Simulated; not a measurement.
# Relaxing random alloy of the zinc-blende GaP-InP line, x = 0.5 (64 atoms), part 3 of 3

Wanted: the relaxed structure of random alloy of the zinc-blende GaP-InP line, x = 0.5 (64 atoms) and its electronic structure.

Kohn-Sham DFT, PBE, PAW (set soft_2), plane waves.

The cell: 16 In, 32 P and 16 Ga. The host structure and its lattice constant were typed by rule, without a check against the phase diagram. Only the Γ point is sampled in the main run, in a cell whose shortest periodic width is 11 Å.

So far. Step 3 (Cell and atoms relaxed): The relaxation changed the energy by -58.3 meV/atom, and atoms moved by 0.13 Å r.m.s., 0.24 Å at most. Step 6 (K-mesh 2×2×2): Forces differ from those of the single point at the relaxed geometry by 8.8 meV/Å r.m.s.; the energy by -66 meV/atom, the pressure by -0.17 GPa and the gap by +0.015 eV. It took 4.1 min and 8 cycles; the reference's time can't be set against it, since the two runs asked for unlike analyses.

## Step 7: Functional HSE06

HSE06 mixes in a quarter of exact exchange at short range, which counters self-interaction, at a higher cost.

This step: Kohn-Sham DFT, HSE06, PAW (set soft_2), plane waves.

Input file input.yaml:

```yaml
crystal:
  lattice:
    - [11.47512, 0.00149, -0.0011]
    - [0.00149, 11.47684, -0.00063]
    - [-0.0011, -0.00063, 11.46492]
  atoms:
    [... the 64 atom lines of step 5 ...]
kpoints:
  mp_grid: { grid: [1, 1, 1] }
hamiltonian:
  xc: hse06
scf:
  occupations: { method: fermi_dirac, width: 0.025 }
output:
  forces: true
  stress: true
  populations: true
  dos:
    method: { smearing: { sigma: 0.08 } }
    de: 0.05
    projected: { site_lists: { Ga: [Ga], In: [In], P: [P] } }
  eigenvalues: true
```

Command:

```console
> dft run input.yaml --threads 4 --pin off --max-ram 8192MiB --backend cpu --events-out ev --progress --plain --runs-dir out
```

Numbers of over 12 decimals in the logs are rounded to 6 here.

Output:

```text
Warning: output.stress: scf.convergence.dr2_threshold = 1e-7 eV (the SCF's general default) is looser than the 1.6e-9 eV advised for a printed stress (1e-10 eV for each atom of the cell: 64, of which 16 are counted). What an SCF threshold leaves in a stress goes as its square root, and in the free energy as the threshold itself, and one threshold admits the most on a small cell: [...]
Warning: output.stress: scf.exx.energy_threshold = 1e-6 eV is looser than the 1.6e-7 eV advised for a stress under a hybrid functional (1e-8 eV for each atom of the cell: 64, of which 16 are counted). Every SCF of the exchange loop can meet its threshold on dr2 while the loop round them stops early: [...]
exact exchange: scf.exx.singularity resolves to wigner_seitz, which cuts the screened interaction at the faces of the exchange supercell's Wigner-Seitz cell, so that each pair interacts once, at the shortest of its separations (the periodic images that this leaves out come, [...]
[...]
Crystal: 64 atoms, lattice volume = 1509.908 Å³
Basis set: ecut = 420 eV, 29423 PW (Γ), exchange–correlation on 160×160×160 points (8 copies of the dense FFT grid, shifted against one another)
Bands: 352, of which v1, the nominal top of the filled ones, is band 288 counted from 1 (287 counted from 0)
Symmetry: 1 space group operations
[...]
k-points: 1
[...]
SCF iter   1: F=—  HF=-174291.447370 eV  |F-HF|=—  |Δ(HF+E_count)|=         —  Δρ=1.49e-3  dr2=2.51e-2  ethr=1.77e-3  ⟨swp⟩=20.0  Hψ=1675  notcnv=2
[...]
SCF iter   5: F=—  HF=-174291.459372 eV  |F-HF|=—  |Δ(HF+E_count)|=   7.64e-6  Δρ=9.06e-5  dr2=8.13e-5  ethr=1.57e-7  ⟨swp⟩=4.0  Hψ=731  notcnv=0  defer=6
SCF iter   6: F=-174291.459421 eV  HF=-174291.459452 eV  |F-HF|=3.10e-5  |Δ(HF+E_count)|=   7.96e-5  Δρ=2.66e-5  dr2=4.15e-5  ethr=1.41e-8  ⟨swp⟩=5.0  Hψ=976  notcnv=0  defer=6
SCF 1 stopped early in 6 iterations: F = -174291.459421 eV  dr2 = 4.15e-5
[...]
Exchange kernel: α = 0.2500, screened, ω = 0.2079 Å⁻¹, Wigner–Seitz truncation, v(0) = 964.0860 eV·Å³, q-mesh 1×1×1, nearest image of the exchange supercell L = 11.46 Å, pair-density grid 54×54×54, without the augmentation charges, whose exchange is taken in its separable form (sized by the pseudopotential files, [...]
Frozen-core exchange: fock
SCF iter   1: F=—  HF=-174380.739975 eV  |F-HF|=—  |Δ(HF+E_count)|=         —  Δρ=9.33e-3  dr2=5.71e-1  ethr=7.21e-8  ⟨swp⟩=19.0  Hψ=2566  notcnv=0
[...]
SCF iter   7: F=—  HF=-174380.699051 eV  |F-HF|=—  |Δ(HF+E_count)|=   4.97e-3  Δρ=1.68e-4  dr2=2.22e-4  ethr=1.84e-8  ⟨swp⟩=6.0  Hψ=1427  notcnv=0  defer=1
SCF iter   8: F=-174380.698909 eV  HF=-174380.698917 eV  |F-HF|=8.50e-6  |Δ(HF+E_count)|=   1.33e-4  Δρ=2.27e-5  dr2=1.54e-5  ethr=1.84e-8  ⟨swp⟩=4.0  Hψ=902  notcnv=0
SCF 2 stopped early in 8 iterations: F = -174380.698909 eV  dr2 = 1.54e-5
  Residual-converged pass: ⟨swp⟩=5.0  Hψ=1003  notcnv=0  max |occ|·‖R‖ = 6.1e-6 eV (tolerance 6.7e-6 eV)  dr2=1.61e-5  dr2_onsite=2.32e-7  max |Δocc| = 1.6e-20
[...]
hybrid outer 1: dexx = +2.464e-1 eV, tail = 4.59e-4 eV
[...]
Frozen-core exchange: fock
SCF iter   1: F=—  HF=-174380.693131 eV  |F-HF|=—  |Δ(HF+E_count)|=         —  Δρ=4.76e-5  dr2=4.84e-5  ethr=3.98e-7  ⟨swp⟩=20.0  Hψ=978  notcnv=1
[...]
SCF iter   7: F=—  HF=-174380.693141 eV  |F-HF|=—  |Δ(HF+E_count)|=   4.30e-7  Δρ=1.54e-6  dr2=5.16e-8  ethr=2.95e-12  ⟨swp⟩=6.0  Hψ=1328  notcnv=0  defer=6
SCF iter   8: F=-174380.693141 eV  HF=-174380.693141 eV  |F-HF|=8.44e-10  |Δ(HF+E_count)|=   1.51e-8  Δρ=2.69e-7  dr2=5.27e-9  ethr=2.95e-12  ⟨swp⟩=6.0  Hψ=797  notcnv=0  defer=3
SCF 3 converged in 8 iterations: F = -174380.693141 eV  dr2 = 5.27e-9
[...]
hybrid outer 2: dexx = +1.643e-5 eV, tail = 1.84e-7 eV, Δε = 3.92e-3 eV (about 9.44e-5 eV left of the loop's levels), ΔF = 4.14e-3 eV/Å (tail 4.55e-4)
[...]
Frozen-core exchange: fock
SCF iter   1: F=—  HF=-174380.693139 eV  |F-HF|=—  |Δ(HF+E_count)|=         —  Δρ=8.15e-7  dr2=9.59e-9  ethr=1.59e-10  ⟨swp⟩=20.0  Hψ=1217  notcnv=5
[...]
SCF iter   2: F=-174380.693139 eV  HF=-174380.693139 eV  |F-HF|=1.14e-9  |Δ(HF+E_count)|=   1.57e-9  Δρ=3.26e-7  dr2=3.38e-9  ethr=2.62e-12 (applied; sched 1.39e-12)  ⟨swp⟩=4.0  Hψ=954  notcnv=0
SCF 4 converged in 2 iterations: F = -174380.693139 eV  dr2 = 3.38e-9
[...]
hybrid SCF converged: 3 outer / 18 inner (+6 warm-up), last move |dexx| = 6.77e-9 eV, tail = 7.99e-9 eV
Stability not checked: this state was not tested for a lower state beside it, because the functional holds exact exchange (a hybrid, or Hartree-Fock), whose exchange loop this test does not read (fock_operator; see scf.lower_state_search)
Free energy (F): -174380.693139 eV
Frozen-core exchange: fock
[...]
Internal energy: -174380.693139 eV  (E = F + TS)
E sigma→0 (E₀):  -174380.693139 eV
Fermi energy:    7.025316 eV
[...]
Σ components = -174380.693139   (vs F -174380.693139, Δ=2.91e-11)
--- Forces (eV/Å), atoms counted from 1 ---
  atom   1  In     0.01277205     0.00454596    -0.00934051
  atom   2  P     -0.03245457    -0.03728637    -0.03890179
  atom   3  Ga     0.00470593     0.01279733     0.01772309
  atom   4  P      0.01792152     0.03269787    -0.03594745
[...]
atom  64  P     -0.00254098    -0.01276200    -0.01106443
  max |Σ_I F_I| component: 5.73e-5 eV/Å
--- Stress (GPa, compression-positive) ---
       -1.874128       0.003658       0.003953
        0.003658      -1.878046       0.006043
        0.003953       0.006043      -1.881382
  P = ⅓ Tr σ = -1.8779 GPa (-18.779 kbar)
--- Band table (eV) ---
[...]
--- Löwdin populations: 64 sites ---
  site symbol       q [e]
     0     In     12.6339
     1      P      5.1443
     2     Ga     12.8808
[...]
63      P      5.3219
  spilling = 0.002540 (of n_electrons = 576.000000)
```

It took 7.8 min on 4 threads of Arm Neoverse V1, shared host; peak memory 4.5 GiB.

The program notes that the exchange threshold is loose for the stress and the SCF threshold is loose for the stress.

Geometry and reference: those of the single point at the relaxed geometry.

Forces differ from those of the single point at the relaxed geometry by 23 meV/Å r.m.s.; the pressure by -1.9 GPa and the gap by +0.88 eV. It took 7.8 min and 24 cycles; the reference's time can't be set against it, since the two runs asked for unlike analyses.

Numbers from this run:

```
free energy                                      : -174380.6931 eV
free energy per atom                             : -2724.6983 eV/atom
SCF cycles                                       : 24
pressure                                         : -1.878 GPa
r.m.s. force component                           : 0.02394 eV/Å
longest force                                    : 0.08338 eV/Å
Fermi energy                                     : 7.025 eV
gap (highest filled to lowest empty level) : 1.668 eV
spilling of the projection                       : 0.00254
```

Length of the force by element:

```tsv
element	coordination	atoms	mean length of the force (eV/Å)	spread	least	most
Ga	all	16	0.0167	0.0041	0.01	0.0236
In	all	16	0.0185	0.0049	0.0084	0.0273
P	all	32	0.0536	0.0152	0.0097	0.0834
```

Löwdin charges by element (they lack the spilled electrons, 0.023 e an atom on average):

```tsv
element	coordination	atoms	mean charge (e)	spread	least	most
Ga	all	16	0.129	0.0062	0.119	0.138
In	all	16	0.362	0.0047	0.354	0.370
P	all	32	-0.200	0.0614	-0.322	-0.084
```

Charge against the make-up of the first shell:

```tsv
Ga neighbours of P	atoms	mean charge (e)
0	1	-0.322
1	12	-0.26
2	7	-0.198
3	10	-0.14
4	2	-0.085
```

States in the cell by windows of 1 eV, zero at the Fermi level; the larger projections on atomic orbitals stand beside the total:

```tsv
from (eV)	to (eV)	total	P p	In p	Ga p	In s	Ga s	P s
-14	-13	3.1	0.0	0.1	0.1	0.4	0.8	1.6
-13	-12	25.5	0.9	2.7	3.3	1.4	3.5	13.1
-12	-11	28.5	0.4	3.3	4.0	1.8	0.7	17.2
-11	-10	7.0	0.0	1.2	0.8	0.0	0.0	4.6
-10	-8	0.0	0.0	0.0	0.0	0.0	0.0	0.0
-8	-7	21.0	9.8	0.8	0.9	2.6	6.4	0.4
-7	-6	25.2	11.7	0.9	1.3	5.6	3.3	2.1
-6	-5	3.7	1.7	0.2	0.2	1.0	0.1	0.4
-5	-4	43.3	25.3	3.9	7.4	2.2	1.7	2.3
-4	-3	28.7	18.2	5.6	3.8	0.5	0.2	0.2
-3	-2	38.8	28.6	4.0	5.7	0.0	0.0	0.0
-2	-1	25.2	19.7	3.7	1.5	0.0	0.0	0.0
-1	0	6.0	5.3	0.4	0.2	0.0	0.0	0.0
0	1	2.0	0.0	0.0	0.0	0.4	0.6	0.8
1	2	19.9	3.0	2.8	3.1	2.5	2.6	3.7
2	3	27.7	5.4	5.6	5.0	3.9	2.8	2.7
3	4	25.2	5.3	5.1	4.2	2.5	1.7	3.1
4	5	41.2	12.7	8.8	7.3	2.6	2.3	0.2
```

Between -18 and -14 eV lie 320 more states.

The levels nearest the highest filled one (over half full), pooled over k-points and spins:

```tsv
level less the highest filled one (eV)	occupation
-0.908	2
-0.881	2
-0.852	2
-0.0198	2
-0.0085	2
0	2
1.67	0
2.11	0
2.14	0
2.18	0
2.26	0
2.33	0
```

## Step 8: Functional r2SCAN (500 eV)

The meta-GGA r2SCAN uses the kinetic energy density as well as the density and its gradient. Besides, the cutoff goes from 420 to 500 eV.

This step: Kohn-Sham DFT, r2SCAN, PAW (set soft_2), plane waves.

Changes to input.yaml since step 7:

```diff
@@ -10,3 +10,3 @@
 hamiltonian:
-  xc: hse06
+  xc: r2scan
 scf:
```

Output:

```text
[...]
Crystal: 64 atoms, lattice volume = 1509.908 Å³
Basis set: ecut = 500 eV, 38395 PW (Γ), exchange–correlation on 360×360×360 points (64 copies of the dense FFT grid, shifted against one another)
Bands: 352, of which v1, the nominal top of the filled ones, is band 288 counted from 1 (287 counted from 0)
Symmetry: 1 space group operations
[...]
k-points: 1
[...]
SCF iter   1: F=—  HF=-174749.511855 eV  |F-HF|=—  |Δ(HF+E_count)|=         —  Δρ=8.03e-3  dr2=4.64e-1  dr2_τ=2.86e-1  ethr=1.77e-3  ⟨swp⟩=8.0  Hψ=1566  notcnv=0  defer=4
[...]
SCF iter   8: F=—  HF=-174749.849256 eV  |F-HF|=—  |Δ(HF+E_count)|=   5.20e-7  Δρ=3.34e-6  dr2=1.92e-7  dr2_τ=2.82e-9  ethr=1.74e-11  ⟨swp⟩=17.0  Hψ=2327  notcnv=0
SCF iter   9: F=-174749.849256 eV  HF=-174749.849256 eV  |F-HF|=2.37e-8  |Δ(HF+E_count)|=   7.85e-8  Δρ=1.32e-6  dr2=2.89e-8  dr2_τ=4.76e-10  ethr=1.74e-11  ⟨swp⟩=4.0  Hψ=1220  notcnv=0
SCF 1 converged in 9 iterations: F = -174749.849256 eV  dr2 = 2.89e-8
[...]
SCF converged after 9 iterations
Free energy (F): -174749.849256 eV
[...]
Internal energy: -174749.849256 eV  (E = F + TS)
E sigma→0 (E₀):  -174749.849256 eV
Fermi energy:    7.067246 eV
[...]
Σ components = -174749.849256   (vs F -174749.849256, Δ=0.00e0)
--- Forces (eV/Å), atoms counted from 1 ---
  atom   1  In     0.01429999     0.00540809    -0.00748879
  atom   2  P     -0.00529695    -0.00164559    -0.00124387
  atom   3  Ga     0.00553283     0.01960057     0.02938541
  atom   4  P     -0.01776923    -0.00706417    -0.00036079
[...]
atom  64  P     -0.00401560    -0.01209537    -0.00690293
  max |Σ_I F_I| component: 5.72e-6 eV/Å
--- Stress (GPa, compression-positive) ---
       -1.992007       0.005926       0.005090
        0.005926      -1.994850       0.003912
        0.005090       0.003912      -2.004037
  P = ⅓ Tr σ = -1.9970 GPa (-19.970 kbar)
--- Band table (eV) ---
[...]
--- Löwdin populations: 64 sites ---
  site symbol       q [e]
     0     In     12.6372
     1      P      5.1254
     2     Ga     12.9025
[...]
63      P      5.3172
  spilling = 0.002637 (of n_electrons = 576.000000)
```

The job ended after 67 s (4 threads; peak memory 4.2 GiB; 4.4 min of CPU time).

Geometry and reference: those of the single point at the relaxed geometry.

Forces differ from those of the single point at the relaxed geometry by 13 meV/Å r.m.s.; the pressure by -2.0 GPa and the gap by +0.44 eV. It took 67 s and 9 cycles; the reference's time can't be set against it, since the two runs asked for unlike analyses.

## Step 9: Functional PBEsol

PBEsol restores the gradient expansion of exchange for slowly varying densities and usually gives shorter bonds in solids than PBE.

This step: Kohn-Sham DFT, PBEsol, PAW (set soft_2), plane waves.

Changes to input.yaml since step 8:

```diff
@@ -10,3 +10,3 @@
 hamiltonian:
-  xc: r2scan
+  xc: pbesol
 scf:
```

Output:

```text
[...]
Crystal: 64 atoms, lattice volume = 1509.908 Å³
Basis set: ecut = 420 eV, 29423 PW (Γ), exchange–correlation on 160×160×160 points (8 copies of the dense FFT grid, shifted against one another)
Bands: 352, of which v1, the nominal top of the filled ones, is band 288 counted from 1 (287 counted from 0)
Symmetry: 1 space group operations
[...]
k-points: 1
[...]
SCF iter   1: F=—  HF=-171992.538530 eV  |F-HF|=—  |Δ(HF+E_count)|=         —  Δρ=3.15e-3  dr2=2.04e-1  ethr=1.77e-3  ⟨swp⟩=8.0  Hψ=1549  notcnv=0  defer=10
[...]
SCF iter   7: F=—  HF=-171992.421202 eV  |F-HF|=—  |Δ(HF+E_count)|=   9.63e-6  Δρ=6.64e-6  dr2=6.82e-7  ethr=1.09e-9  ⟨swp⟩=2.0  Hψ=584  notcnv=0  defer=56
SCF iter   8: F=-171992.421202 eV  HF=-171992.421202 eV  |F-HF|=5.03e-8  |Δ(HF+E_count)|=   2.63e-7  Δρ=2.34e-6  dr2=8.24e-8  ethr=1.74e-11  ⟨swp⟩=20.0  Hψ=2169  notcnv=0
SCF 1 converged in 8 iterations: F = -171992.421202 eV  dr2 = 8.24e-8
[...]
SCF converged after 8 iterations
Free energy (F): -171992.421202 eV
[...]
Internal energy: -171992.421200 eV  (E = F + TS)
E sigma→0 (E₀):  -171992.421201 eV
Entropy (-TS):   -0.000002 eV (-0.000 meV/atom)
Fermi energy:    6.893181 eV
[...]
Σ components = -171992.421202   (vs F -171992.421202, Δ=0.00e0)
--- Forces (eV/Å), atoms counted from 1 ---
  atom   1  In     0.01219377     0.00456264    -0.00387511
  atom   2  P     -0.00495962    -0.01119070    -0.01373232
  atom   3  Ga     0.00507862     0.01307801     0.01593038
  atom   4  P     -0.00172381     0.01092750    -0.01103287
[...]
atom  64  P     -0.00458263    -0.00572905    -0.00285840
  max |Σ_I F_I| component: 2.41e-6 eV/Å
--- Stress (GPa, compression-positive) ---
       -2.678821       0.006371       0.008214
        0.006371      -2.679059      -0.001221
        0.008214      -0.001221      -2.679895
  P = ⅓ Tr σ = -2.6793 GPa (-26.793 kbar)
--- Band table (eV) ---
[...]
--- Löwdin populations: 64 sites ---
  site symbol       q [e]
     0     In     12.7082
     1      P      5.0754
     2     Ga     12.9523
[...]
63      P      5.2484
  spilling = 0.002393 (of n_electrons = 576.000000)
```

The job ended after 25 s (4 threads; peak memory 1.8 GiB; 94 s of CPU time).

Geometry and reference: those of the single point at the relaxed geometry.

Forces differ from those of the single point at the relaxed geometry by 7.5 meV/Å r.m.s.; the pressure by -2.7 GPa and the gap by -0.086 eV.

## Step 10: What each setting buys

Each row is set against the single point at the relaxed geometry (Kohn-Sham DFT, PBE, PAW (set soft_2), plane waves; r.m.s. force component 0.00345 eV/Å). Energies are set beside the reference only for runs with its functional, potentials and electron count. Times are for 4 threads of Arm Neoverse V1, shared host. The reference's time includes grids, which some other runs skip.

```tsv
run	Δ force, r.m.s. (meV/Å)	Δ energy (meV/atom)	Δ pressure (GPa)	Δ gap (eV)	cycles	time	host memory (GiB)
reference	-	-	-	-	8	24 s	1.8
k-mesh 2×2×2	8.85	-65.6	-0.173	0.0145	8	4.1 min	6.4
functional HSE06	23.4	-	-1.88	0.878	24	7.8 min	4.5
functional r2SCAN (500 eV)	12.8	-	-2.00	0.444	9	67 s	4.2
functional PBEsol	7.46	-	-2.68	-0.0861	8	25 s	1.8
```

## Step 11: Results

```
energy change in the relaxation                  : -58.34 meV/atom
r.m.s. displacement                              : 0.129 Å
largest displacement                             : 0.244 Å
free energy per atom                             : -2723.3045 eV/atom
density                                          : 4.337 g/cm³
pressure                                         : 0.002901 GPa
r.m.s. force component                           : 0.00345 eV/Å
gap (highest filled to lowest empty level) : 0.7905 eV
wall time of the 7 DFT runs                      : 15 min
```

What this shows: Relaxation lowers the energy by 58.3 meV/atom and moves atoms by 0.13 Å r.m.s.; the r.m.s. force component goes from 0.60 to 0.0034 eV/Å. Displacements are taken in the final cell, so they leave out its strain. By the final cutoffs no bond was broken or made. The cell grew by 0.1 % in volume. From the first step to the last the energy fell by 3.734 eV, across changes of basis, and the largest move was 0.24 Å (P42). The P-In bonds go from 2.481 Å (spread 0.028) to 2.560 Å (spread 0.015). By these cutoffs all Ga atoms have 4, all In atoms have 4 and all P atoms have 4 bonded neighbours. The highest filled and lowest empty levels differ by 0.790 eV (at Γ alone); a semilocal functional tends to put such gaps too low.

Among the changes of functional, dispersion, potentials or spin set against this reference, functional HSE06 moves the forces most, by 23 meV/Å r.m.s. The gap changes by +0.88 eV with HSE06.

[Logs are printed without paths, hosts, clocks, repeated set-up lines and the standing remarks that a program may print on its own settings, such as how far it seeks lower states.]

[Hosts, paths, dates, database ids (printed as entryN), source tags and the programs' standing remarks are cut or masked in the printed files.]
